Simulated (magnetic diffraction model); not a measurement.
## Which magnetic order? VNi3NO8

Space group C2/m (no. 12), a = 11.2320 Å, b = 5.8830 Å, c = 7.9640 Å, β = 91.03°.

| site | atom | x | y | z |
| --- | --- | --- | --- | --- |
| 2a | Ni | 0 | 0 | 0 |
| 2d | Ni | 0 | 1/2 | 1/2 |
| 8j | Ni | 0.8666 | 0.2487 | 0.2611 |
| 4i | V | 0.6248 | 0 | 0.1205 |
| 8j | O | 0.6181 | 0.2281 | 0.0019 |
| 8j | O | 0.8757 | 0.2330 | 0.5006 |
| 4i | O | 0.7503 | 0 | 0.2247 |
| 4i | O | 0.7553 | 0 | 0.7310 |
| 4i | O | 0.5018 | 1/2 | 0.2445 |
| 4i | O | 0.5027 | 0 | 0.7461 |
| 4i | N | 0.8771 | 0 | 0.6125 |

This is a made-up structure (elements placed in a structure type, unrelaxed), so the numbers test the method and describe no known phase.

Only Ni is taken to order (form factors of Ni2+); orders and moment sizes are assumed, and not adapted to the symmetry. Radiation: neutrons of λ = 2.36 Å, 8° to 55°; isotropic B of 0.2 Å² (Ni), 0.18 Å² (V), 0.21 Å² (O) and 0.26 Å² (N). The intensities are simulated: I ∝ L Σ (|F_N|² + |F_M⊥|²) for unpolarised neutrons, with F_M = 2.695 fm/μB × Σ f(s) S exp(2πi Q·r) exp(−B s²) at Q = H ± k (one set where k and −k are equivalent), only the part normal to Q counting and L = 1/(sin²θ cos θ). For collinear order S is the moment m, which repeats by lattice and centring translations R with the sign exp(−2πi k·R). Form factors are spin-only for 3d ions and dipole or tabulated for f ions, scattering lengths are Sears's of 1992, and absorption is left out. A label names one of the reflections at its angle. The strongest nuclear line in the range is 100, and lines under 0.2 are left out.

Above the ordering temperature:

```tsv
2θ (°)	index	I
17.04	(0 0 1)	50.5
24.26	(2 0 0)	31.3
26.17	(1 1 0)	29.4
29.54	(2 0 -1)	43.1
30.06	(2 0 1)	50.8
31.28	(1 1 -1)	28.4
31.52	(1 1 1)	0.3
34.48	(0 0 2)	11.9
42.23	(2 0 -2)	5.2
42.99	(2 0 2)	46.8
43.61	(1 1 -2)	18.4
43.88	(3 1 0)	12.1
43.98	(1 1 2)	22.2
47.14	(3 1 -1)	100.0
47.66	(3 1 1)	29.4
49.71	(4 0 0)	32.4
50.64	(0 2 1)	5.4
52.61	(4 0 -1)	14.3
52.79	(0 0 3)	6.2
53.25	(4 0 1)	2.5
53.86	(2 2 0)	22.0
```

Below it (cell unchanged):

| 2θ (°) | I |
| --- | --- |
| 12.06 | 32.6 |
| 17.04 | 50.5 |
| 24.26 | 31.3 |
| 26.17 | 29.4 |
| 28.88 | 17.9 |
| 29.54 | 43.1 |
| 30.06 | 50.8 |
| 31.28 | 28.4 |
| 31.52 | 0.3 |
| 33.78 | 14.7 |
| 34.48 | 11.9 |
| 36.44 | 3.0 |
| 36.75 | 2.9 |
| 36.87 | 2.9 |
| 37.86 | 3.8 |
| 38.27 | 3.3 |
| 41.94 | 0.2 |
| 42.23 | 5.2 |
| 42.99 | 46.8 |
| 43.61 | 18.4 |
| 43.88 | 12.1 |
| 43.98 | 22.2 |
| 47.14 | 100.0 |
| 47.66 | 29.4 |
| 48.70 | 8.3 |
| 49.38 | 8.6 |
| 49.71 | 32.4 |
| 50.64 | 5.4 |
| 50.78 | 1.3 |
| 51.77 | 1.2 |
| 52.61 | 14.3 |
| 52.79 | 6.2 |
| 53.25 | 2.5 |
| 53.86 | 22.0 |

**Question.** Find the propagation vector, then choose among these models:
A. collinear moments along [100], 1.84 μB on Ni; signs + at (0, 0, 0), + at (0, 1/2, 1/2), − at (0.8666, 0.2487, 0.2611), + at (0.6334, 0.7487, 0.7389), − at (0.6334, 0.2513, 0.7389), + at (0.8666, 0.7513, 0.2611)
B. collinear moments along [100], 1.84 μB on Ni; signs + at (0, 0, 0), + at (0, 1/2, 1/2), − at (0.8666, 0.2487, 0.2611), − at (0.6334, 0.7487, 0.7389), + at (0.6334, 0.2513, 0.7389), + at (0.8666, 0.7513, 0.2611)
C. collinear moments along [010], 1.84 μB on Ni; signs + at (0, 0, 0), + at (0, 1/2, 1/2), − at (0.8666, 0.2487, 0.2611), − at (0.6334, 0.7487, 0.7389), + at (0.6334, 0.2513, 0.7389), + at (0.8666, 0.7513, 0.2611)
D. collinear moments along [010], 1.84 μB on Ni; signs + at (0, 0, 0), + at (0, 1/2, 1/2), − at (0.8666, 0.2487, 0.2611), + at (0.6334, 0.7487, 0.7389), − at (0.6334, 0.2513, 0.7389), + at (0.8666, 0.7513, 0.2611)

The new lines index as (1 0 0) at 12.06°, (0 1 1) at 28.88°, (2 1 0) at 33.78° and (1 0 -2) at 36.44°, that is as H ± k with k = (1 0 0). The indices are whole but break the lattice centring, so the moments reverse under a centring translation, those with k·t a half-integer.

Magnetic intensity, observed (below minus above) and for each model:

| 2θ (°) | index | observed | A | B | C | D |
| --- | --- | --- | --- | --- | --- | --- |
| 12.06 | (1 0 0) | 32.6 | <0.2 | <0.2 | 32.6 | 32.6 |
| 23.14 | (0 1 0) | <0.2 | 33.2 | <0.2 | <0.2 | <0.2 |
| 28.88 | (0 1 1) | 17.9 | 10.4 | 50.7 | 17.9 | 3.7 |
| 33.78 | (2 1 0) | 14.7 | <0.2 | 13.4 | 14.7 | <0.2 |
| 37.86 | (2 1 -1) | 3.8 | 15.4 | 3.5 | 3.8 | 16.4 |
| 38.27 | (2 1 1) | 3.3 | 15.6 | 3.1 | 3.3 | 16.5 |
| 41.94 | (0 1 2) | 0.2 | 16.6 | 0.3 | 0.2 | 11.4 |
| 49.38 | (2 1 2) | 8.6 | <0.2 | 8.3 | 8.6 | <0.2 |

Model C matches.

The absence at (0 1 0) is telling: the sublattices cancel there.

The structure used: k = (1 0 0), collinear moments along [010], 1.84 μB on Ni; signs + at (0, 0, 0), + at (0, 1/2, 1/2), − at (0.8666, 0.2487, 0.2611), − at (0.6334, 0.7487, 0.7389), + at (0.6334, 0.2513, 0.7389), + at (0.8666, 0.7513, 0.2611).

[Logs are printed without paths, hosts, clocks, repeated set-up lines and the standing remarks that a program may print on its own settings, such as how far it seeks lower states.]
